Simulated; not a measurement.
# Scatterers in a linear Hg chain, part 4 of 6

Which defect blocks the current most, and in which spin?

DFT PBE, plane waves, PAW; relaxation of a chain's period (the session's first sound run).

So far, absolute moment (μB): step 4 (relaxation of the scattering region, 13 atoms, spin …) 5.15.

**6. Relaxing the junction, 15 atoms, spin none, defect HH set into the chain**

This step: DFT PBE, plane waves, PAW; relaxation of a junction in a chain, ends held.

System of this step: linear Hg chain, HH set into the chain. The cell holds 15 atoms: 13 Hg and 2 H. Cell: a = 7.500 Å, b = 7.500 Å, c = 47.465 Å, α = 90.0°, β = 90.0°, γ = 90.0°. Regions: held atoms, 7 atoms (7 Hg); free atoms, 8 atoms (6 Hg and 2 H). Vacuum lies along a and b. The structure's axis is c.

8 atoms at the defect are free to relax, while 7 stay where the perfect chain has them, so that the ends still repeat as a lead.

Contents of input.yaml:

```yaml
crystal:
  lattice:
    - [7.5, 0.0, 0.0]
    - [0.0, 7.5, 0.0]
    - [0.0, 0.0, 47.4653085135]
  atoms:
    - { symbol: Hg, position: [0.5, 0.5, 0.0] }
    - { symbol: Hg, position: [0.5, 0.5, 0.074505441] }
    - { symbol: Hg, position: [0.5, 0.5, 0.149010882] }
    - { symbol: Hg, position: [0.5, 0.5, 0.223516322] }
    - { symbol: Hg, position: [0.5, 0.5, 0.298021763] }
    - { symbol: Hg, position: [0.5, 0.5, 0.372527204] }
    - { symbol: Hg, position: [0.5, 0.5, 0.447032645] }
    - { symbol: Hg, position: [0.5, 0.5, 0.552967355] }
    - { symbol: Hg, position: [0.5, 0.5, 0.627472796] }
    - { symbol: Hg, position: [0.5, 0.5, 0.701978237] }
    - { symbol: Hg, position: [0.5, 0.5, 0.776483678] }
    - { symbol: Hg, position: [0.5, 0.5, 0.850989118] }
    - { symbol: Hg, position: [0.5, 0.5, 0.925494559] }
    - { symbol: H, position: [0.5, 0.5, 0.479656471] }
    - { symbol: H, position: [0.5, 0.5, 0.497564287] }
kpoints:
  mp_grid: { grid: [1, 1, 2] }
scf:
  occupations: { method: fermi_dirac, width: 0.05 }
hamiltonian:
  xc: pbe
relax:
  constraints: [{ sites: [0, 1, 2, 3, 10, 11, 12] }]
  f_tol: 0.03
  max_steps: 40
```

On the command line:

```bash
dft run input.yaml --threads 4 --pin off --max-ram 8192MiB --backend cpu --events-out ev --progress --plain --runs-dir out
```

Numbers of over 12 decimals in the logs are rounded to 6 here.

What it wrote:

```text
[...]
Crystal: 15 atoms, lattice volume = 2669.924 Å³
Basis set: ecut = 420 eV, 52207 PW (Γ), exchange–correlation on 108×108×640 points (8 copies of the dense FFT grid, shifted against one another)
Bands: 158, of which v1, the nominal top of the filled ones, is band 131 counted from 1 (130 counted from 0)
Symmetry: 8 space group operations
[...]
k-points: 2
[...]
SCF iter   1: F=—  HF=-179603.460347 eV  |F-HF|=—  |Δ(HF+E_count)|=         —  Δρ=9.87e-4  dr2=3.97e-2  ethr=1.77e-3  ⟨swp⟩=10.5  Hψ=1471  notcnv=0
[...]
SCF iter   6: F=-179603.483033 eV  HF=-179603.483035 eV  |F-HF|=2.21e-6  |Δ(HF+E_count)|=   1.03e-5  Δρ=8.63e-6  dr2=3.55e-6  ethr=8.59e-9  ⟨swp⟩=5.0  Hψ=1010  notcnv=0
SCF 1 converged in 6 iterations: F = -179603.483033 eV  dr2 = 3.55e-6
[...]
relax step   1: F+E_penalty+E_count = -179603.48303250 eV  Δ(F+E_penalty+E_count) = +0.000e0 eV  max|allowed force component| = 5.211e0 eV/Å  Δτ_max = 0.0000 Å  (6 SCF iters, dr2 threshold 2.25e-5 eV, accepted)
[...]
SCF iter   5: F=-179604.366199 eV  HF=-179604.366207 eV  |F-HF|=8.12e-6  |Δ(HF+E_count)|=   1.58e-5  Δρ=1.53e-5  dr2=9.70e-6  ethr=3.82e-8  ⟨swp⟩=3.0  Hψ=1036  notcnv=0
SCF 2 converged in 5 iterations: F = -179604.366199 eV  dr2 = 9.70e-6
relax step   2: F+E_penalty+E_count = -179604.36619875 eV  Δ(F+E_penalty+E_count) = -8.832e-1 eV  max|allowed force component| = 2.691e0 eV/Å  Δτ_max = 0.1523 Å  (5 SCF iters, dr2 threshold 1.00e-4 eV, accepted)
SCF iter   1: F=—  HF=-179604.828200 eV  |F-HF|=—  |Δ(HF+E_count)|=         —  Δρ=2.94e-3  dr2=1.45e-1  ethr=5.07e-4  ⟨swp⟩=5.5  Hψ=959  notcnv=0  defer=31
[...]
SCF iter   5: F=-179604.788705 eV  HF=-179604.788712 eV  |F-HF|=6.96e-6  |Δ(HF+E_count)|=   2.70e-5  Δρ=1.74e-5  dr2=1.20e-5  ethr=3.82e-8  ⟨swp⟩=2.0  Hψ=1024  notcnv=0
SCF 3 converged in 5 iterations: F = -179604.788705 eV  dr2 = 1.20e-5
relax step   3: F+E_penalty+E_count = -179604.78870515 eV  Δ(F+E_penalty+E_count) = -4.225e-1 eV  max|allowed force component| = 6.863e-1 eV/Å  Δτ_max = 0.1990 Å  (5 SCF iters, dr2 threshold 1.00e-4 eV, accepted)
[...]
relax step   4: F+E_penalty+E_count = -179604.89402589 eV  Δ(F+E_penalty+E_count) = -1.053e-1 eV  max|allowed force component| = 2.862e-1 eV/Å  Δτ_max = 0.1353 Å  (5 SCF iters, dr2 threshold 3.06e-5 eV, accepted)
[...]
relax step   5: F+E_penalty+E_count = -179604.95138585 eV  Δ(F+E_penalty+E_count) = -5.736e-2 eV  max|allowed force component| = 1.017e-1 eV/Å  Δτ_max = 0.2000 Å  (6 SCF iters, dr2 threshold 5.33e-6 eV, accepted)
[...]
relax step   6: F+E_penalty+E_count = -179604.96255303 eV  Δ(F+E_penalty+E_count) = -1.117e-2 eV  max|allowed force component| = 6.895e-2 eV/Å  Δτ_max = 0.1205 Å  (6 SCF iters, dr2 threshold 1.30e-6 eV, accepted)
[...]
relax step   7: F+E_penalty+E_count = -179604.96351202 eV  Δ(F+E_penalty+E_count) = -9.590e-4 eV  max|allowed force component| = 5.560e-2 eV/Å  Δτ_max = 0.0472 Å  (6 SCF iters, accepted)
[...]
relax step   8: F+E_penalty+E_count = -179604.96372062 eV  Δ(F+E_penalty+E_count) = -2.086e-4 eV  max|allowed force component| = 6.595e-3 eV/Å  Δτ_max = 0.0176 Å  (4 SCF iters, dr2 threshold 1.42e-6 eV, accepted)
[...]
SCF iter   3: F=-179604.963721 eV  HF=-179604.963721 eV  |F-HF|=1.58e-8  |Δ(HF+E_count)|=   1.49e-7  Δρ=1.04e-6  dr2=5.74e-8  ethr=3.82e-11  ⟨swp⟩=4.0  Hψ=970  notcnv=0
SCF 9 converged in 3 iterations: F = -179604.963721 eV  dr2 = 5.74e-8
relax step   9: F+E_penalty+E_count = -179604.96372079 eV  Δ(F+E_penalty+E_count) = -1.700e-7 eV  max|allowed force component| = 7.031e-3 eV/Å  Δτ_max = 0.0000 Å  (3 SCF iters, accepted)
SCF converged after 3 iterations
Free energy (F): -179604.963721 eV
[...]
Internal energy: -179604.963721 eV  (E = F + TS)
E sigma→0 (E₀):  -179604.963721 eV
Fermi energy:    -1.742334 eV
[...]
--- Forces (eV/Å), atoms counted from 1 ---
  atom   1  Hg    -0.00000000     0.00000000     0.00000188
  atom   2  Hg    -0.00000000     0.00000000     0.00026832
  atom   3  Hg    -0.00000000     0.00000000     0.00309530
  atom   4  Hg    -0.00000000     0.00000000    -0.08019433
  atom   5  Hg     0.00000000     0.00000000     0.00009855
  atom   6  Hg    -0.00000000     0.00000000     0.00025610
  atom   7  Hg     0.00000000     0.00000000     0.00077865
  atom   8  Hg     0.00000000     0.00000000     0.00166609
  atom   9  Hg    -0.00000000     0.00000000     0.00130754
  atom  10  Hg    -0.00000000     0.00000000     0.00087759
  atom  11  Hg    -0.00000000     0.00000000     0.07230785
  atom  12  Hg    -0.00000000     0.00000000    -0.00285422
  atom  13  Hg    -0.00000000     0.00000000    -0.00024455
  atom  14  H     -0.00000000     0.00000000     0.00703135
  atom  15  H     -0.00000000     0.00000000    -0.00453222
  max |Σ_I F_I| component: 1.36e-4 eV/Å
--- Relaxed structure (9 steps of the walk, 9 accepted, 0 SCFs on fresh bases) ---
  F+E_penalty+E_count = -179604.96372079 eV   max|allowed force component| = 7.031e-3 eV/Å
  atoms:
    - { symbol: Hg, position: [0.5, 0.5, 0.0] }
    - { symbol: Hg, position: [0.5, 0.5, 0.074505441] }
    - { symbol: Hg, position: [0.5, 0.5, 0.149010882] }
    - { symbol: Hg, position: [0.5, 0.5, 0.223516322] }
    - { symbol: Hg, position: [0.5, 0.5, 0.292840] }
    - { symbol: Hg, position: [0.5, 0.5, 0.362121] }
    - { symbol: Hg, position: [0.5, 0.5, 0.431933] }
    - { symbol: Hg, position: [0.5, 0.5, 0.567242] }
    - { symbol: Hg, position: [0.5, 0.5, 0.637276] }
    - { symbol: Hg, position: [0.5, 0.5, 0.706839] }
    - { symbol: Hg, position: [0.5, 0.5, 0.776484] }
    - { symbol: Hg, position: [0.5, 0.5, 0.850989118] }
    - { symbol: Hg, position: [0.5, 0.5, 0.925495] }
    - { symbol: H, position: [0.5, 0.5, 0.491540] }
    - { symbol: H, position: [0.5, 0.5, 0.507458] }
```

The job ended after 88 s (4 threads of Intel Xeon Platinum 8259CL at 2.50GHz (Skylake/Cascade Lake), shared host; peak memory 3.7 GiB; 5.5 min of CPU time).

The steps of the relaxation:

```csv
step,energy less that of the first step (eV),largest force component (eV/Å)
1,0.0000,5.2115
2,-0.8832,2.6913
3,-1.3057,0.6863
4,-1.4110,0.2862
5,-1.4684,0.1017
6,-1.4795,0.0690
7,-1.4805,0.0556
8,-1.4807,0.0066
9,-1.4807,0.0070
```

The run keeps the 8 symmetry operations that it works with, so distortions that break them were not tested.

The atoms that moved most (Å):

```
atom     dx     dy      dz  length
 Hg7  0.000  0.000  -0.717   0.717
 Hg8  0.000  0.000   0.678   0.678
 H14  0.000  0.000   0.564   0.564
 Hg6  0.000  0.000  -0.494   0.494
 H15  0.000  0.000   0.470   0.470
 Hg9  0.000  0.000   0.465   0.465
 Hg5  0.000  0.000  -0.246   0.246
Hg10  0.000  0.000   0.231   0.231
```

The relaxed structure:

```cif
data_structure
_symmetry_space_group_name_H-M 'P 1'
_symmetry_Int_Tables_number 1
_cell_length_a 7.5000
_cell_length_b 7.5000
_cell_length_c 47.4653
_cell_angle_alpha 90.000
_cell_angle_beta 90.000
_cell_angle_gamma 90.000
_cell_volume 2669.92
loop_
_atom_site_label
_atom_site_type_symbol
_atom_site_fract_x
_atom_site_fract_y
_atom_site_fract_z
_atom_site_occupancy
Hg1 Hg 0.50000 0.50000 0.00000 1
Hg2 Hg 0.50000 0.50000 0.07451 1
Hg3 Hg 0.50000 0.50000 0.14901 1
Hg4 Hg 0.50000 0.50000 0.22352 1
Hg5 Hg 0.50000 0.50000 0.29284 1
Hg6 Hg 0.50000 0.50000 0.36212 1
Hg7 Hg 0.50000 0.50000 0.43193 1
Hg8 Hg 0.50000 0.50000 0.56724 1
Hg9 Hg 0.50000 0.50000 0.63728 1
Hg10 Hg 0.50000 0.50000 0.70684 1
Hg11 Hg 0.50000 0.50000 0.77648 1
Hg12 Hg 0.50000 0.50000 0.85099 1
Hg13 Hg 0.50000 0.50000 0.92549 1
H14 H 0.50000 0.50000 0.49154 1
H15 H 0.50000 0.50000 0.50746 1
```

The largest force component on a free atom ends at 0.007 eV/Å, under the limit of 0.03. The first H ends nearest to H at 0.76 Å. 4 atoms of the wire itself, hydrogen apart, moved by over 0.45 Å, up to 0.72 Å.

**7. Transmission between the leads, 15 atoms, spin none, defect HH set into the chain**

This step: DFT PBE, plane waves, PAW; transmission of a junction in a chain.

The transmission is computed for this geometry, without spin, unlike the transmission run before.

Contents of input.yaml:

```yaml
crystal:
  lattice:
    - [7.5, 0.0, 0.0]
    - [0.0, 7.5, 0.0]
    - [0.0, 0.0, 47.4653085135]
  atoms:
    - { symbol: Hg, position: [0.5, 0.5, 0.0] }
    - { symbol: Hg, position: [0.5, 0.5, 0.074505441] }
    - { symbol: Hg, position: [0.5, 0.5, 0.149010882] }
    - { symbol: Hg, position: [0.5, 0.5, 0.223516322] }
    - { symbol: Hg, position: [0.5, 0.5, 0.2928402038] }
    - { symbol: Hg, position: [0.5, 0.5, 0.3621213793] }
    - { symbol: Hg, position: [0.5, 0.5, 0.4319326147] }
    - { symbol: Hg, position: [0.5, 0.5, 0.5672419117] }
    - { symbol: Hg, position: [0.5, 0.5, 0.6372755611] }
    - { symbol: Hg, position: [0.5, 0.5, 0.7068392863] }
    - { symbol: Hg, position: [0.5, 0.5, 0.776483678] }
    - { symbol: Hg, position: [0.5, 0.5, 0.850989118] }
    - { symbol: Hg, position: [0.5, 0.5, 0.925494559] }
    - { symbol: H, position: [0.5, 0.5, 0.4915400543] }
    - { symbol: H, position: [0.5, 0.5, 0.5074583968] }
kpoints:
  mp_grid: { grid: [1, 1, 3] }
scf:
  occupations: { method: fermi_dirac, width: 0.05 }
hamiltonian:
  xc: pbe
output:
  transmission:
    e_range: [-2, 2]
    de: 0.035
    kmesh: [1, 1]
    reduced_basis: true
    leads: [[12, 0]]
  dos: { projected: true, e_range: [-4, 3] }
  write_potential: true
  write_density: true
  volumetric_format: npy
```

What it wrote:

```text
[...]
Crystal: 15 atoms, lattice volume = 2669.924 Å³
Basis set: ecut = 420 eV, 52207 PW (Γ)
Bands: 158, of which v1, the nominal top of the filled ones, is band 131 counted from 1 (130 counted from 0)
Symmetry: 8 space group operations
[...]
k-points: 2 of 3 (time reversal used)
[...]
SCF iter   1: F=—  HF=-179604.957151 eV  |F-HF|=—  |Δ(HF+E_count)|=         —  Δρ=4.65e-4  dr2=1.22e-2  ethr=1.77e-3  ⟨swp⟩=14.0  Hψ=1660  notcnv=0  defer=2
[...]
SCF iter   7: F=-179604.963907 eV  HF=-179604.963907 eV  |F-HF|=2.12e-9  |Δ(HF+E_count)|=   7.40e-8  Δρ=8.14e-7  dr2=1.76e-8  ethr=3.82e-11  ⟨swp⟩=18.5  Hψ=1744  notcnv=0
SCF 1 converged in 7 iterations: F = -179604.963907 eV  dr2 = 1.76e-8
[...]
transmission: 60 of 360 steps passed
transmission: 120 of 360 steps passed
[...]
transmission: 360 of 360 steps passed
WARN: The output density's exchange-correlation potential varies sharply where the density is thin. Do not read a vacuum level from v_tot or v_xc, or from such a field of the output density. On a cell that repeats whose density bears no net charge and no dipole along the vacuum's axis use v_es (v_loc + v_h of the components); under efield.dipole_correction with no amplitude use v_es + v_field, which holds any externa [...]
Second SCF, for the conductance: iteration 1, dr2 2.797e-8 eV
Second SCF, for the conductance: iteration 2, dr2 1.170e-8 eV
Second SCF, for the conductance: iteration 3, dr2 2.375e-9 eV
transmission: 60 of 360 steps passed
transmission: 120 of 360 steps passed
[...]
transmission: 360 of 360 steps passed
SCF converged after 7 iterations
Free energy (F): -179604.963907 eV
[...]
Internal energy: -179604.963907 eV  (E = F + TS)
E sigma→0 (E₀):  -179604.963907 eV
Fermi energy:    -1.741996 eV
[...]
--- Band table (eV) ---
  k-point 0: bands = [... 127 lower, -4.1300, -3.7291, -3.4220, -3.2880, -0.2087, 0.0904, 0.4072, 0.4452, ... 23 higher]
  k-point 1: bands = [... 127 lower, -4.0902, -3.7596, -3.3852, -3.3105, -0.1745, 0.0015, 0.4466, 0.4466, ... 23 higher]
--- Transmission ---
  basis      : 497 plane waves across, 60 finite elements along
  points     : 1, standing for a mesh of 1 x 1
[...]
filled         : 53.4 meV over the level at which it is neutral
    channels       : 0.000000e0 a spin
[...]
slowest decay  : 0.1837 /Å at (0.0000, 0.0000)
  junction   : crystal 0 to crystal 0, 1.77 to 45.70 Å
    transmission   : 0.000000e0 a spin
    error estimate : 0.000000e0 a spin from the reduction of the transverse basis, at the most 3.963820e-4 at 1.535000 eV
    conductance    : 1.7056e-12 S/m² at 300 K (1.7270e-12 on every other energy)
[...]
resistance     : 2.7858e23 Ω µm² beyond half of each lead's own
```

Elapsed: 2.3 min, on 4 threads; peak memory 4.4 GiB; 8.3 min of CPU time.

This step gave:

- transmission at the energy nearest the Fermi level, one spin: 0
- step of the lead's Hamiltonian: 1.9 meV
- slowest decay in the lead at the energy nearest the Fermi level: 0.1837 Å⁻¹
- conductance of the junction: 1.24e-26 G₀

The transmission, one spin by energy, zero at the Fermi level:

```csv
energy (eV),"transmission, one spin"
-2.00,0.0295
-1.90,0.0287
-1.79,0.0316
-1.69,0.0364
-1.58,0
-1.48,0
-1.37,0
-1.23,0
-1.12,0
-1.02,0
-0.92,0
-0.81,0
-0.70,0
-0.60,0
-0.49,0
-0.39,0
-0.28,0
-0.18,0
-0.07,0
-0.01,0
0.07,0
0.17,0
0.28,0
0.38,0
0.48,0
0.59,0
0.69,0
0.80,0
0.91,0
1.01,0
1.11,0
1.22,0
1.36,0
1.47,0
1.53,0.592
1.57,0.544
1.68,0.353
1.78,0.269
1.89,0.227
1.99,0.204
```

Table of open channels of the lead, one spin by energy, zero at the Fermi level:

```
energy (eV)  open channels of the lead, one spin
     -2.000                                    1
     -1.790                                    1
     -1.615                                    0
     -1.405                                    0
     -1.195                                    0
     -0.985                                    0
     -0.810                                    0
     -0.600                                    0
     -0.390                                    0
     -0.215                                    0
     -0.005                                    0
      0.205                                    0
      0.415                                    0
      0.590                                    0
      0.800                                    0
      1.010                                    0
      1.185                                    0
      1.395                                    0
      1.605                                    1
      1.815                                    1
```

Projected DOS an atom over height of the atomic layer and energy from the Fermi level. Layers: Hg Hg Hg Hg Hg Hg Hg H H Hg Hg Hg Hg Hg Hg (hydrogen named only where alone); broadened by a Gaussian of 0.15 eV, since few k-points sample the long cell.

Ten even steps from '_' (0.00 states/eV) to '@' (2.28 states/eV), each cell a mean:
```
______________________________
______________________________
______________________________
______________________________
______________________________
______________________________
______________________________
______________________________
______________________________
______________________________
______________________________
____....::..________........__
....::======::____::======::..
--::....::::..____..::::....::
----::____....____..::____::--
..::--..__..::____::..__..--::
::::::--__..==____==....--::::
::--::::::__==____==__::::::--
==::==..--__--____--__--..==::
======::::::==____==::::--====
####****::++==____==++::****##
======##@@@@--____--@@@@##====
```
Columns: height of the atomic layer (Å) from 0 to 43.9 (not evenly spaced); rows upwards: energy from the Fermi level (eV) from -3.98 to 1.47.

The conductance is 1.2e-26 G₀, with 0 channels a spin open in the lead. The lead's Hamiltonian steps by 1.9 meV, which the program lets pass, though it counts in the error estimate. The largest term of the program's error estimate is 87 %.

(Part 4 of 6 ends here.)

[Logs are printed without paths, hosts, clocks, repeated set-up lines and the standing remarks that a program may print on its own settings, such as how far it seeks lower states.]

[Hosts, paths, dates, database ids (printed as entryN), source tags and the programs' standing remarks are cut or masked in the printed files.]
